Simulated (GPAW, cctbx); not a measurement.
# How far are the atoms of Rb2SrGe2 from free atoms?

Question: by how much does bonding change the X-ray structure factors of Rb2SrGe2, how firmly does DFT give the change, and what does a routine refinement make of it?

The cell comes from substitution in a known structure type and wasn't matched to any measured phase. All numbers below are calculated.

### 1. Find the equilibrium geometry

The density hangs on the geometry, so cell and atoms are relaxed first, with the symmetry held. The cutoff is set higher than for the density because stress converges slowly with plane waves.

Settings: GPAW 26.7.0, PBE, 570 eV, 4×4×4 k-points, Fermi–Dirac width 0.1 eV, BFGS to 0.03 eV/Å.

```text
cell
1.0
     0.000000000   -5.532000000    0.000000000
     5.532000000    0.000000000    0.000000000
    -2.766000000    2.766000000    6.785500000
Sr Rb Ge
1 2 2
Direct
0.000000000 0.000000000 0.000000000
0.750000000 0.250000000 0.500000000
0.250000000 0.750000000 0.500000000
0.373300000 0.373300000 0.746600000
0.626700000 0.626700000 0.253400000
```

```console
$ OMP_NUM_THREADS=1 mpirun -n 4 gpaw python run.py > gpaw.log
```

```text
BFGS:    0      -10.159148        2.355385
BFGS:    1      -10.319739        2.356172
BFGS:    2      -11.026566        2.298187
BFGS:    3      -11.676977        1.956584
...
BFGS:   18      -12.761845        0.538852
BFGS:   19      -12.775890        0.189964
BFGS:   20      -12.777836        0.010030
cell  4.9278 4.9278 8.4376  106.98 106.98 90.00
volume 186.604 A^3, largest force 0.001 eV/A, largest stress 0.04 GPa
```

The cell moved far, while the k-mesh and basis were chosen for the start, so the final shape may be somewhat biased.

After 20 steps the volume has changed by -10.1 % and the energy by -2.619 eV; the largest stress left is 0.04 GPa. It took 4.4 min on 4 cores of Intel(R) Xeon(R) Platinum 8488C (Sapphire Rapids) (shared host), peak memory 1.8 GiB.

Relaxed structure: I4/mmm (no. 139), a = 4.9278 Å, b = 4.9278 Å, c = 15.3689 Å, α = 90.00°, β = 90.00°, γ = 90.00°.

| atom | mult. | x | y | z |
| --- | --- | --- | --- | --- |
| Sr1 | 2 | 0 | 0 | 0 |
| Rb1 | 4 | 0 | 1/2 | 1/4 |
| Ge1 | 4 | 0 | 0 | 0.4221 |

### 2. Density and charge transfer

X-rays see the whole electron density, so the PAW density is rebuilt with its core regions. Subtracting spherical free atoms from the same code cancels the cores and leaves the deformation density Δρ, the part due to bonding.

Settings: PBE, 450 eV, 5×5×5 k-points, Fermi–Dirac width 0.1 eV; primitive cell of 5 atoms.

```console
$ OMP_NUM_THREADS=1 mpirun -n 4 gpaw python run.py > gpaw.log
```

```text
|iter:   1|       0s |  -13.881207 | -0.45 |       |
|iter:   2|       1s |  -13.629067 | -2.10 | -1.09 |
|iter:   3|       2s |  -12.788246 | -1.54 | -1.14 |
...
|iter:   7|       7s |  -12.767661c| -5.75 | -3.12 |
|iter:   8|       8s |  -12.767666c| -7.07 | -3.74 |
|iter:   9|       9s |  -12.767669c| -8.12c| -4.22c|
```

```text
gpts.py:43: UserWarning: Initial realspace grid (25,25,42) inconsistent with symmetries.
gpts.py:43: UserWarning: Initial realspace grid (25,25,42) inconsistent with symmetries.
gpts.py:43: UserWarning: Initial realspace grid (25,25,42) inconsistent with symmetries.
gpts.py:43: UserWarning: Initial realspace grid (25,25,42) inconsistent with symmetries.
gpts.py:70: UserWarning: Using symmetrized grid: (42,42,42).
gpts.py:70: UserWarning: Using symmetrized grid: (42,42,42).
gpts.py:70: UserWarning: Using symmetrized grid: (42,42,42).
gpts.py:70: UserWarning: Using symmetrized grid: (42,42,42).
grid (84, 84, 84)  electrons 176.000  moved by bonding 0.943 e
deformation density beyond 0.5 A of the nuclei: max 0.101, min -0.054 e/A^3
atom        x       y       z   Voronoi charge  moment
Sr1    0.0000  0.0000  0.0000      0.331       0.00
Rb2    0.7500  0.2500  0.5000      0.187       0.00
Rb3    0.2500  0.7500  0.5000      0.187       0.00
Ge4    0.4221  0.4221  0.8442     -0.353       0.00
Ge5    0.5779  0.5779  0.1558     -0.353       0.00
mean inner potential of superposed free atoms 12.663 V
total magnetic moment 0.000 muB
```

Deformation density in a plane through the shortest contact of the Ge atom at the origin, in 0.01 e/Å³ (clipped at ±99); x from -1.6 to 4.0 Å, y from 2.4 down to -2.4 Å:

```text
 -2  -1   0   0   0   0  -1  -1  -1  -1   0   0   0   0  -1  -2
 -1  -1   0   0   0   0   0  -1  -1   0   0   0   0   0  -1  -1
  0   0   1   1   1   1   1   1   1   1   1   1   1   1   0   0
  1   2   2   2   1   1   1   2   2   1   1   1   2   2   2   1
  1   3   3   2  -1  -3   0   4   4   0  -3  -1   2   3   3   1
  2   4   4   0   .  -4  -2   7   7  -2  -4   .   0   4   4   2
  2   4   4  -1   .   .  -4   8   8  -4   .   .  -1   4   4   2
  2   4   4   0   .  -4  -2   7   7  -2  -4   .   0   4   4   2
  1   3   3   2  -1  -3   0   4   4   0  -3  -1   2   3   3   1
  1   2   2   2   1   1   1   2   2   1   1   1   2   2   2   1
  0   0   1   1   1   1   1   1   1   1   1   1   1   1   0   0
 -1  -1   0   0   0   0   0  -1  -1   0   0   0   0   0  -1  -1
 -2  -1   0   0   0   0  -1  -1  -1  -1   0   0   0   0  -1  -2
```

Atoms in or within 0.15 Å of the plane: Ge (0.0, 0.0), Ge (2.4, 0.0) Å. Dots mark points within about 0.45 Å of a nucleus; large values next to them are atomic features.

Ge gains most (-0.35 e) and Sr loses most (+0.33 e); Ge is the most electronegative element, but the order of the others doesn't follow electronegativity. Such charges fall far short of formal ones, since overlapping free atoms already put density on their neighbours. Along the shortest contact from the Ge atom at the map's origin, Ge–Ge at 2.39 Å, Δρ is +0.10 e/Å³ at the midpoint: a bond charge, the mark of covalency. Point values carry grid noise of about 0.01 e/Å³. The run needed 9 iterations, 19 s.

### 3. Structure factors

The Fourier components of Δρ, added to those of the free atoms, give the static X-ray structure factors; the Mott–Bethe relation turns them into the Fourier components V of the potential that fast electrons feel.

```text
static structure factors of the conventional cell: F in electrons, V (Mott-Bethe) in volts
   h  k  l      d  |F| table  |F| free   |F| DFT   change   |V| free  |V| DFT  change %
   0  0  2  7.6845     0.391     0.466     0.041   -0.425     0.097    0.464    379.0
   1  0  1  4.6925    35.096    34.977    35.827    0.850     0.538    0.308    -42.7
   0  0  4  3.8422   153.657   153.772   153.018   -0.754     3.968    4.104      3.4
   1  0  3  3.5515    53.760    53.823    54.197    0.374     1.412    1.354     -4.1
   1  1  0  3.4845    48.002    48.152    48.452    0.300     1.170    1.126     -3.8
   1  1  2  3.1735   249.666   249.764   249.794    0.030     5.645    5.641     -0.1
   1  0  5  2.6080   140.245   140.244   140.111   -0.133     2.853    2.864      0.4
   1  1  4  2.5811    97.046    97.101    96.943   -0.158     1.902    1.915      0.7
   0  0  6  2.5615   158.734   158.800   158.121   -0.679     3.105    3.160      1.8
   2  0  0  2.4639   278.484   278.463   278.186   -0.277     5.483    5.503      0.4
   2  0  2  2.3462     0.224     0.318     0.467    0.148     0.019    0.009        -
   2  1  1  2.1815    29.047    28.967    28.713   -0.254     0.468    0.482      3.2
   2  0  4  2.0741   130.191   130.269   130.449    0.180     2.398    2.388     -0.4
   1  1  6  2.0638    72.044    72.232    72.855    0.623     1.383    1.350     -2.4
```

The largest X-ray change is +0.85 e on 101, 2.4 % of |F|. For electrons V goes as (Z − F)/g², so a change of F counts against Z − F, which is small at low angle and wherever the atoms' terms cancel: |V| of 101 moves by -42.7 % (0.54 to 0.31 V) against +2.4 % in |F|. The last three rows still change by up to 0.62 e; the table stops while the angles are still low. The tabulated Hartree–Fock atoms differ from the free DFT atoms by up to 0.19 e, so the choice of reference atom matters too.

### 4. Which functional?

The same geometry is run with other functionals, to see whether the bonding signal is larger than the spread between approximations. Free atoms are LDA for LDA and PBE otherwise; meta-GGAs and hybrids keep PBE cores. Any other changed setting is in the row's label.

```
   run  ΔF 101 (e)  ΔF 004 (e)  ΔF 006 (e)  q(Ge) (e)  moved (e)  time
   PBE      +0.850      -0.754      -0.679     -0.353      0.943  19 s
   LDA      +0.840      -0.686      -0.677     -0.339      0.902  18 s
r2SCAN      +1.007      -0.923      -0.609     -0.421      1.094  77 s
```

At the base's settings ΔF(101) spans +0.840 to +1.007 e, a spread of 20 % of the PBE value; over the three listed reflections the spread is at most 31 %, so the sign holds and the size hangs on the functional. Times are from shared hosts.

### 5. Refining ordinary atoms against data with bonding

Routine crystallography fits spherical atoms. To see the bias, intensities are simulated from tabulated atoms plus the DFT change ΔF, so that bonding alone can misfit (6206 reflections of the full sphere, merged to the counts below, to 0.5 Å, 1 % proportional noise plus counting noise, assumed isotropic U as listed, Δρ smeared by the mean U) and refined with cctbx over different ranges.

| range | data | R1 | GooF | U Sr1 (true 0.0034) | U Rb1 (true 0.0034) | U Ge1 (true 0.0036) | largest shift (Å) | Δρ max, min (e/Å³) |
| --- | --- | --- | --- | --- | --- | --- | --- | --- |
| all data | 505 | 0.0035 | 1.00 | 0.0034 | 0.0034 | 0.0036 | 0.0000 | 0.26, -0.28 |
| low resolution, d > 0.84 | 127 | 0.0026 | 0.95 | 0.0034 | 0.0034 | 0.0035 | 0.0000 | 0.17, -0.09 |
| high order, d < 0.75 | 332 | 0.0041 | 1.01 | 0.0034 | 0.0034 | 0.0036 | 0.0000 | 0.18, -0.26 |
| occupancies free, d > 0.7 | 201 | 0.0029 | 0.98 | 0.0033 | 0.0034 | 0.0035 | 0.0000 | 0.28, -0.10 |

With all data GooF is 1.00, so at this noise the bonding hardly shows; the top residual peak lies 1.58 Å from Ge and 2.68 Å from Rb. No U is off by more than 3 s.u. at low resolution. With Sr1 held at 1 and the scale free, the other occupancies refine to Rb1 1.001(0.001) and Ge1 0.999(0.001), within three s.u. of full.

### 6. Answer

Bonding moves 0.94 e in the primitive cell of Rb2SrGe2 and changes the structure factors of the conventional cell in the table above by at most 0.85 e (101, 2.4 %). The shortest bond, Ge–Ge, has Δρ = +0.10 e/Å³ at its midpoint, a covalent bond charge. At the base's settings ΔF(101) spans +0.840 to +1.007 e, a spread of 20 % of the PBE value; over the three listed reflections the spread is at most 31 %, so the sign holds and the size hangs on the functional. With all data GooF is 1.00, so at this noise the bonding hardly shows. Limits: static density, frozen cores, no spin–orbit coupling.

[Outputs are excerpts: Python notices, other lines and further rows are left out; steps that failed or that the build refused (PBEsol, TPSS) are not shown.]

[Logs are printed without paths, hosts, clocks, repeated set-up lines and the standing remarks that a program may print on its own settings, such as how far it seeks lower states.]
